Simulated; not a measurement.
# H on Al(111): change of the work function, part 3 of 5

Wanted: Δφ(θ) for H/Al(111), starting from the hcp site.

Plane-wave DFT, PBE, built-in PAW (the session's first sound run).

So far, work function, upper face (eV): step 2 (the clean slab) 4.02; step 3 (37 atoms, coverage 0.111 ML, cell 3x3) 4.03.

## 4. The covered slab, k-mesh 6×6×1, coverage 0.25 ML

System of this step: Al16H (H/Al(111)). The cell holds 17 atoms: 16 Al and 1 H. Cell: a = 5.728 Å, b = 5.728 Å, c = 25.458 Å, α = 90.0°, β = 90.0°, γ = 60.0°. Vacuum lies along c.

Another coverage, to see how the dipoles act on each other as their distance changes.

input.yaml

```yaml
crystal:
  lattice:
    - [5.7275649276, 0.0, 0.0]
    - [2.8637824638, 4.9602167292, 0.0]
    - [0.0, 0.0, 25.4575123157]
  atoms:
    - { symbol: Al, position: [0.0, 0.0, 0.3535302228] }
    - { symbol: Al, position: [0.1666666667, 0.1666666667, 0.4453800689] }
    - { symbol: Al, position: [0.3333333333, 0.3333333333, 0.5351646145] }
    - { symbol: Al, position: [0.0, 0.0, 0.6268292093] }
    - { symbol: Al, position: [0.0, 0.5, 0.3535302228] }
    - { symbol: Al, position: [0.1666666667, 0.6666666667, 0.4453800689] }
    - { symbol: Al, position: [0.3333333333, 0.8333333333, 0.5351646145] }
    - { symbol: Al, position: [0.0, 0.5, 0.6268292093] }
    - { symbol: Al, position: [0.5, 0.0, 0.3535302228] }
    - { symbol: Al, position: [0.6666666667, 0.1666666667, 0.4453800689] }
    - { symbol: Al, position: [0.8333333333, 0.3333333333, 0.5351646145] }
    - { symbol: Al, position: [0.5, 0.0, 0.6268292093] }
    - { symbol: Al, position: [0.5, 0.5, 0.3535302228] }
    - { symbol: Al, position: [0.6666666667, 0.6666666667, 0.4453800689] }
    - { symbol: Al, position: [0.8333333333, 0.8333333333, 0.5351646145] }
    - { symbol: Al, position: [0.5, 0.5, 0.6268292093] }
    - { symbol: H, position: [0.3333333333, 0.3333333333, 0.6464697772] }
kpoints:
  mp_grid: { grid: [6, 6, 1] }
hamiltonian:
  xc: pbe
scf:
  occupations: { method: fermi_dirac, width: 0.1 }
  convergence: { dr2_threshold: 1.0e-08 }
efield:
  axis: 3
  dipole_correction: true
  ramp_position: 0.97
  ramp_width: 0.06
relax:
  f_tol: 0.02
  max_steps: 60
  constraints: [{ sites: [0, 1, 4, 5, 8, 9, 12, 13] }]
output:
  bader: true
  dos: { projected: true, e_range: [-8, 4] }
  write_potential: true
  write_density: true
  volumetric_format: npy
  elf: true
```

Started as:

```
dft run input.yaml --threads 4 --pin off --max-ram 6144MiB --backend cpu --events-out ev --progress --plain --runs-dir out
```

Numbers of over 12 decimals in the logs are rounded to 6 here.

The program printed:

```text
[...]
Crystal: 17 atoms, lattice volume = 723.247 Å³
Basis set: ecut = 420 eV, 14221 PW (Γ), exchange–correlation on 80×80×360 points (8 copies of the dense FFT grid, shifted against one another)
Bands: 42, of which v1, the nominal top of the filled ones, is band 25 counted from 1 (24 counted from 0)
Symmetry: 6 space group operations
[...]
k-points: 7 of 36 (time reversal used)
[...]
SCF iter   1: F=—  HF=-8612.290941 eV  |F-HF|=—  |Δ(HF+E_count)|=         —  Δρ=2.16e-3  dr2=1.19e0  ethr=1.77e-3  p=0.007 e·Å  D=1.76e-3 V/Å  ΔV_dip=-0.04 eV  dr2_dipole=4.30e-1  V_vac-E_F(+/−)=4.03/4.07 eV  ⟨swp⟩=14.4  Hψ=2049  notcnv=0  defer=2
[...]
SCF iter   8: F=-8612.249589 eV  HF=-8612.249589 eV  |F-HF|=1.27e-8  |Δ(HF+E_count)|=   5.76e-8  Δρ=4.23e-7  dr2=3.25e-9  ethr=2.04e-11  p=0.019 e·Å  D=4.75e-3 V/Å  ΔV_dip=-0.12 eV  dr2_dipole=9.22e-11  V_vac-E_F(+/−)=3.91/4.03 eV  ⟨swp⟩=27.4  Hψ=2453  notcnv=0
SCF 1 converged in 8 iterations: F = -8612.249589 eV  dr2 = 3.25e-9
[...]
relax step   1: F+E_penalty+E_count = -8612.24958881 eV  Δ(F+E_penalty+E_count) = +0.000e0 eV  max|allowed force component| = 1.100e0 eV/Å  Δτ_max = 0.0000 Å  (8 SCF iters, accepted)
[...]
SCF iter   7: F=-8612.480422 eV  HF=-8612.480422 eV  |F-HF|=2.02e-8  |Δ(HF+E_count)|=   1.84e-7  Δρ=7.09e-7  dr2=6.56e-9  ethr=2.04e-11  p=0.018 e·Å  D=4.53e-3 V/Å  ΔV_dip=-0.12 eV  dr2_dipole=1.48e-9  V_vac-E_F(+/−)=3.92/4.03 eV  ⟨swp⟩=17.1  Hψ=2346  notcnv=0
SCF 2 converged in 7 iterations: F = -8612.480422 eV  dr2 = 6.56e-9
[...]
relax step   2: F+E_penalty+E_count = -8612.48042206 eV  Δ(F+E_penalty+E_count) = -2.308e-1 eV  max|allowed force component| = 6.408e-1 eV/Å  Δτ_max = 0.1948 Å  (7 SCF iters, accepted)
SCF iter   1: F=—  HF=-8612.584863 eV  |F-HF|=—  |Δ(HF+E_count)|=         —  Δρ=3.05e-3  dr2=5.45e-2  ethr=2.32e-3  p=0.018 e·Å  D=4.53e-3 V/Å  ΔV_dip=-0.12 eV  dr2_dipole=7.20e-4  V_vac-E_F(+/−)=3.91/4.03 eV  ⟨swp⟩=3.3  Hψ=711  notcnv=0  defer=12
[...]
SCF iter   7: F=-8612.571589 eV  HF=-8612.571589 eV  |F-HF|=8.02e-9  |Δ(HF+E_count)|=   1.12e-7  Δρ=5.08e-7  dr2=5.46e-9  ethr=2.04e-11  p=0.012 e·Å  D=2.93e-3 V/Å  ΔV_dip=-0.07 eV  dr2_dipole=2.90e-10  V_vac-E_F(+/−)=3.95/4.03 eV  ⟨swp⟩=17.7  Hψ=2143  notcnv=0
SCF 3 converged in 7 iterations: F = -8612.571589 eV  dr2 = 5.46e-9
[...]
relax step   3: F+E_penalty+E_count = -8612.57158856 eV  Δ(F+E_penalty+E_count) = -9.117e-2 eV  max|allowed force component| = 3.432e-1 eV/Å  Δτ_max = 0.2000 Å  (7 SCF iters, accepted)
[...]
relax step   4: F+E_penalty+E_count = -8612.60609062 eV  Δ(F+E_penalty+E_count) = -3.450e-2 eV  max|allowed force component| = 6.152e-2 eV/Å  Δτ_max = 0.1996 Å  (8 SCF iters, accepted)
SCF iter   1: F=—  HF=-8612.608034 eV  |F-HF|=—  |Δ(HF+E_count)|=         —  Δρ=2.77e-4  dr2=1.47e-3  ethr=4.31e-5  p=0.002 e·Å  D=4.45e-4 V/Å  ΔV_dip=-0.01 eV  dr2_dipole=1.06e-6  V_vac-E_F(+/−)=4.01/4.02 eV  ⟨swp⟩=2.0  Hψ=687  notcnv=0  defer=11
[...]
SCF iter   6: F=-8612.607675 eV  HF=-8612.607675 eV  |F-HF|=9.44e-9  |Δ(HF+E_count)|=   3.93e-8  Δρ=4.34e-7  dr2=3.76e-9  ethr=2.04e-11  p=0.001 e·Å  D=2.96e-4 V/Å  ΔV_dip=-0.01 eV  dr2_dipole=2.31e-11  V_vac-E_F(+/−)=4.02/4.02 eV  ⟨swp⟩=14.0  Hψ=2024  notcnv=0
SCF 5 converged in 6 iterations: F = -8612.607675 eV  dr2 = 3.76e-9
relax step   5: F+E_penalty+E_count = -8612.60767523 eV  Δ(F+E_penalty+E_count) = -1.585e-3 eV  max|allowed force component| = 1.972e-2 eV/Å  Δτ_max = 0.0268 Å  (6 SCF iters, accepted)
[...]
SCF converged after 6 iterations
Free energy (F): -8612.607675 eV
[...]
Internal energy: -8612.360014 eV  (E = F + TS)
E sigma→0 (E₀):  -8612.483845 eV
Entropy (-TS):   -0.247661 eV (-14.568 meV/atom)
Fermi energy:    0.429041 eV
Dipole field:    D = 0.000299 V/Å  (p = 0.001195 e·Å, saw-weighted, corrected)
Work function:   Φ+ = 4.0159 eV   Φ− = 4.0235 eV
[...]
--- Forces (eV/Å), atoms counted from 1 ---
  atom   1  Al     0.00000000    -0.00000000     0.00028488
  atom   2  Al     0.00274584     0.00158531     0.04979425
  atom   3  Al    -0.00000000     0.00000000     0.01972244
  atom   4  Al     0.00000000     0.00000000    -0.01153940
  atom   5  Al    -0.10025747     0.05788368    -0.00957105
  atom   6  Al    -0.00000000    -0.00317062     0.04979425
  atom   7  Al    -0.00032875     0.00018980     0.00194057
  atom   8  Al     0.00265706    -0.00153405     0.00596488
  atom   9  Al     0.00000000    -0.11576736    -0.00957105
  atom  10  Al    -0.00274584     0.00158531     0.04979425
  atom  11  Al     0.00000000    -0.00037961     0.00194057
  atom  12  Al    -0.00000000     0.00306810     0.00596488
  atom  13  Al     0.10025747     0.05788368    -0.00957105
  atom  14  Al    -0.00000000    -0.00000000    -0.13609415
  atom  15  Al     0.00032875     0.00018980     0.00194057
  atom  16  Al    -0.00265706    -0.00153405     0.00596488
  atom  17  H     -0.00000000    -0.00000000    -0.01675981
  max |Σ_I F_I| component: 9.01e-8 eV/Å
--- Band table (eV; the first three rows and the last of 7) ---
  k-point 0: bands = [... 21 lower, -1.6097, -1.6097, -0.9192, 0.0750, 0.2596, 0.2596, 0.4131, 0.5294, ... 13 higher]
  k-point 1: bands = [... 21 lower, -0.9356, -0.8214, -0.7316, -0.2998, -0.0604, 0.1870, 0.7120, 1.1931, ... 13 higher]
  k-point 2: bands = [... 21 lower, -0.5599, -0.0426, 0.1370, 0.6019, 0.6363, 0.9868, 1.1175, 1.3329, ... 13 higher]
  k-point 6: bands = [... 21 lower, -0.2817, -0.2746, 0.7191, 0.8626, 1.6006, 1.6996, 2.1359, 2.2131, ... 13 higher]
--- Relaxed structure (5 steps of the walk, 5 accepted, 0 SCFs on fresh bases) ---
  F+E_penalty+E_count = -8612.60767523 eV   max|allowed force component| = 1.972e-2 eV/Å
  atoms:
[...]
- { symbol: Al, position: [0.166667, 0.166667, 0.445380] }
    - { symbol: Al, position: [0.333333, 0.333333, 0.537607] }
    - { symbol: Al, position: [1.2603947402976138e-17, 1.3061447348317426e-17, 0.625439] }
    - { symbol: Al, position: [0.0, 0.5, 0.3535302228] }
    - { symbol: Al, position: [0.166667, 0.666667, 0.445380] }
    - { symbol: Al, position: [0.336256, 0.831872, 0.534442] }
    - { symbol: Al, position: [-0.000796023, 0.500398, 0.628914] }
    - { symbol: Al, position: [0.5, 1.3061447348317426e-17, 0.3535302228] }
    - { symbol: Al, position: [0.666667, 0.166667, 0.445380] }
    - { symbol: Al, position: [0.831872, 0.336256, 0.534442] }
    - { symbol: Al, position: [0.500398, -0.000796023, 0.628914] }
    - { symbol: Al, position: [0.5, 0.5, 0.3535302228] }
    - { symbol: Al, position: [0.666667, 0.666667, 0.445380] }
    - { symbol: Al, position: [0.831872, 0.831872, 0.534442] }
    - { symbol: Al, position: [0.500398, 0.500398, 0.628914] }
    - { symbol: H, position: [0.333333, 0.333333, 0.670232] }
--- Bader charges: 17 sites ---
  site symbol  charge [e]  shift [e]
     0     Al      0.0101     0.0000
     1     Al     -0.0213     0.0000
     2     Al     -0.0249     0.0000
     3     Al     -0.0584     0.0000
     4     Al      0.0237     0.0000
     5     Al     -0.0213     0.0000
     6     Al     -0.0006     0.0000
     7     Al      0.3441     0.0002
     8     Al      0.0237     0.0000
     9     Al     -0.0213     0.0000
    10     Al     -0.0006     0.0000
    11     Al      0.3441     0.0002
    12     Al      0.0237     0.0000
    13     Al     -0.0455     0.0000
    14     Al     -0.0006     0.0000
    15     Al      0.3441     0.0002
    16      H     -0.9191     0.0007
  estimated error of the sums over rays = 5.2e-4 e
```

The job ended after 42 s (4 threads of Intel Xeon 6975P-C (Granite Rapids), shared host; peak memory 1.1 GiB).

The steps of the relaxation:

```
step  energy less that of the first step (eV)  largest force component (eV/Å)
   1                                   0.0000                          1.1001
   2                                  -0.2308                          0.6408
   3                                  -0.3220                          0.3432
   4                                  -0.3565                          0.0615
   5                                  -0.3581                          0.0197
```

Forces are held to the 6 operations that the run works with; a distortion that breaks them can't arise in this run.

The atoms that moved most (Å):

```
atom      dx      dy      dz  length
 H17   0.000   0.000   0.605   0.605
 Al3   0.000   0.000   0.062   0.062
 Al8  -0.003   0.002   0.053   0.053
Al12   0.000  -0.004   0.053   0.053
Al16   0.003   0.002   0.053   0.053
 Al4   0.000   0.000  -0.035   0.035
Al15  -0.013  -0.007  -0.018   0.023
Al11   0.000   0.014  -0.018   0.023
```

Final coordinates:

```cif
data_structure
_symmetry_space_group_name_H-M 'P 1'
_symmetry_Int_Tables_number 1
_cell_length_a 5.7276
_cell_length_b 5.7276
_cell_length_c 25.4575
_cell_angle_alpha 90.000
_cell_angle_beta 90.000
_cell_angle_gamma 60.000
_cell_volume 723.25
loop_
_atom_site_label
_atom_site_type_symbol
_atom_site_fract_x
_atom_site_fract_y
_atom_site_fract_z
_atom_site_occupancy
Al1 Al 0.00000 0.00000 0.35353 1
Al2 Al 0.16667 0.16667 0.44538 1
Al3 Al 0.33333 0.33333 0.53761 1
Al4 Al 0.00000 0.00000 0.62544 1
Al5 Al 0.00000 0.50000 0.35353 1
Al6 Al 0.16667 0.66667 0.44538 1
Al7 Al 0.33626 0.83187 0.53444 1
Al8 Al 0.99920 0.50040 0.62891 1
Al9 Al 0.50000 0.00000 0.35353 1
Al10 Al 0.66667 0.16667 0.44538 1
Al11 Al 0.83187 0.33626 0.53444 1
Al12 Al 0.50040 0.99920 0.62891 1
Al13 Al 0.50000 0.50000 0.35353 1
Al14 Al 0.66667 0.66667 0.44538 1
Al15 Al 0.83187 0.83187 0.53444 1
Al16 Al 0.50040 0.50040 0.62891 1
H17 H 0.33333 0.33333 0.67023 1
```

This step gave:

* energy at zero smearing: -8612.4838 eV
* work function, upper face: 4.016 eV
* dipole along the normal: 0.001195 e·Å

The density of states has structure finer than the step of the table below, so its rows give means over 0.25 eV, whole bins alone (the curve runs from -8 to 1.98 eV). Peaks (eV: height): -6.200: 12.8, -3.220: 15.7, -2.620: 16.2, -1.620: 30.9, 0.240: 15.0, 1.020: 23.2, 1.350: 14.2.

Density of states against energy, zero at the Fermi level; means over each step:

```
energy (eV)  density of states (states/eV a cell)
      -7.75                                  3.32
      -7.50                                  4.09
      -7.25                                  3.94
      -7.00                                  2.54
      -6.75                                  4.41
      -6.50                                  4.08
      -6.25                                  6.04
      -6.00                                  4.07
      -5.75                                  3.42
      -5.50                                  4.16
      -5.25                                  3.35
      -5.00                                  7.08
      -4.75                                  7.01
      -4.50                                  2.85
      -4.25                                  5.36
      -4.00                                  2.60
      -3.75                                  7.86
      -3.50                                  4.50
      -3.25                                  6.89
      -3.00                                  5.29
      -2.75                                  6.86
      -2.50                                  6.33
      -2.25                                  5.92
      -2.00                                  4.33
      -1.75                                  8.20
      -1.50                                  6.15
      -1.25                                  7.09
      -1.00                                  6.90
      -0.75                                  5.84
      -0.50                                  8.28
      -0.25                                  7.59
       0.00                                  6.01
       0.25                                  9.65
       0.50                                  6.45
       0.75                                  7.58
       1.00                                  8.50
       1.25                                  7.38
       1.50                                  7.86
       1.75                                  7.90
```

Projected DOS per atom over height of the atomic layer and energy from the Fermi level. Layers: Al4 Al4 Al4 Al4 H from below.

Values in states/eV, 22 rows by 5 columns, each cell a mean:
```
0.475 0.388 0.344 0.426 0.117
0.422 0.423 0.436 0.411 0.090
0.483 0.390 0.400 0.483 0.042
0.542 0.386 0.425 0.485 0.112
0.440 0.340 0.353 0.434 0.083
0.525 0.400 0.394 0.528 0.074
0.400 0.397 0.407 0.388 0.124
0.352 0.311 0.344 0.357 0.108
0.450 0.331 0.329 0.449 0.099
0.384 0.328 0.314 0.359 0.031
0.407 0.464 0.457 0.361 0.093
0.387 0.309 0.325 0.348 0.101
0.437 0.396 0.357 0.398 0.093
0.273 0.246 0.270 0.238 0.146
0.238 0.304 0.309 0.218 0.042
0.424 0.334 0.338 0.420 0.124
0.235 0.212 0.217 0.225 0.137
0.248 0.272 0.282 0.203 0.153
0.286 0.324 0.331 0.301 0.171
0.189 0.201 0.208 0.202 0.154
0.209 0.267 0.262 0.202 0.114
0.183 0.234 0.210 0.210 0.151
```
Columns: height of the atomic layer (Å) from 9 to 17.1 (not evenly spaced); rows upwards: energy from the Fermi level (eV) from -7.96 to 1.95.

Valence density in the ca plane at fractional y = 0.333, with atoms of Al and H within 0.2 Å of it. It is the smooth field of the valence electrons, not physical close to the nuclei.

Ten steps, logarithmic in the rise over the least value, from '0' (0.0 e/Å³) to '9' (1.0 e/Å³), each cell a mean:
```
66666566666666666666666542100000000000000000
66665556666665456666666542100000000000000000
56655556666665446666665542100000000000000000
66665556666665556666666542100000000000000000
66666666666666666666666542100000000000000000
66666666666666666666666543110000000000000000
66666666666666666666666653210000000000000000
66666666666666666666666664310000000000000000
66665556666666556666667886420000000000000000
56655556666665445666668997421000000000000000
66665556666665446666668996421000000000000000
66665566666666666666667775310000000000000000
66666666666666666666666654210000000000000000
66666666666666666666666543210000000000000000
66666666666666666666666543100000000000000000
```
Columns run along c (16.0 Å, from fractional 0.34 to 0.96 of the cell), rows up along a (5.7 Å). Atoms in or near the plane, at fractional coordinates: Al at (0.54, 0.33), Al at (0.53, 0.83), H at (0.67, 0.33).

Electrostatic potential energy in the ca plane at fractional y = 0.333, with atoms of Al and H within 0.2 Å of it. With pseudopotentials it is smooth inside the atoms' cores, unlike the true potential.

Values in eV, 8 rows by 16 columns, each cell a mean:
```
 -1   1   0  -1  -8 -13  -3  -1   1   4   4   4   4   4   4   4
  1   2   1   0 -10 -11  -4   1   2   4   4   4   4   4   4   4
 -6  -2  -4  -5  -3  -8  -1  -7  -2   4   4   4   4   4   4   4
-10  -4  -6  -8   0  -3   0 -10  -3   4   4   4   4   4   4   4
 -1   1   0  -1  -7 -13  -4  -2  -5   2   4   4   4   4   4   4
  1   2   1   1  -9 -11  -5   0  -9   1   4   4   4   4   4   4
 -7  -2  -4  -5  -2  -9  -1  -7  -2   3   4   4   4   4   4   4
-10  -4  -6  -8   0  -3   0 -10  -3   4   4   4   4   4   4   4
```
Columns run along c (16.0 Å, from fractional 0.34 to 0.96 of the cell; values clipped at the 3rd and 97th percentile), rows up along a (5.7 Å). Atoms in or near the plane, at fractional coordinates: Al at (0.54, 0.33), Al at (0.53, 0.83), H at (0.67, 0.33).

ELF in the ca plane at fractional y = 0.333, with atoms of Al and H within 0.2 Å of it. It is the smooth field of the valence electrons, not physical close to the nuclei.

Ten even steps from '0' (0.00) to '9' (1.00), each cell a mean:
```
77644345565553235545677542100000000000000000
66542234556640103544566532000000000000000000
66532234556640203544566532000000000000000000
77643345566652114545666542000000000000000000
77654455555555455545677642000000000000000000
76555565445455654445556532000000000000000000
76555565545455655455445542100000000000000000
77654455655555445555445675310000000000000000
77643335665552114664347999731000000000000000
66542234555650112664348999851000000000000000
66642234555651103664348999841000000000000000
77653345665554225665446887520000000000000000
76655555555455555555445553200000000000000000
66555665444445554455555532100000000000000000
76555565555555655445666542000000000000000000
```
Columns run along c (16.0 Å, from fractional 0.34 to 0.96 of the cell), rows up along a (5.7 Å). Atoms in or near the plane, at fractional coordinates: Al at (0.54, 0.33), Al at (0.53, 0.83), H at (0.67, 0.33).

The relaxation took 5 steps and lowered the energy by 0.36 eV; the largest force on the free atoms ends at 0.020 eV/Å.

The covered face has 4.02 eV, -0.00 eV against the clean one; the bare back face has moved by +0.00 eV, a measure of how thin the slab is.

(Continued in part 4 of 5.)

[Logs are printed without paths, hosts, clocks, repeated set-up lines and the standing remarks that a program may print on its own settings, such as how far it seeks lower states.]

[Hosts, paths, dates, database ids (printed as entryN), source tags and the programs' standing remarks are cut or masked in the printed files.]

[Maps of the electrostatic potential energy from the program leave out the sawtooth potential of an applied field or a dipole correction, so their vacuum need not be flat; planar profiles and work functions include it.]

[The density of states shown here was stored with 400 of the rows of the run's finer table, so its peaks can read low, often by over a quarter, or be missed, and its means over a window can be off by a tenth or more.]
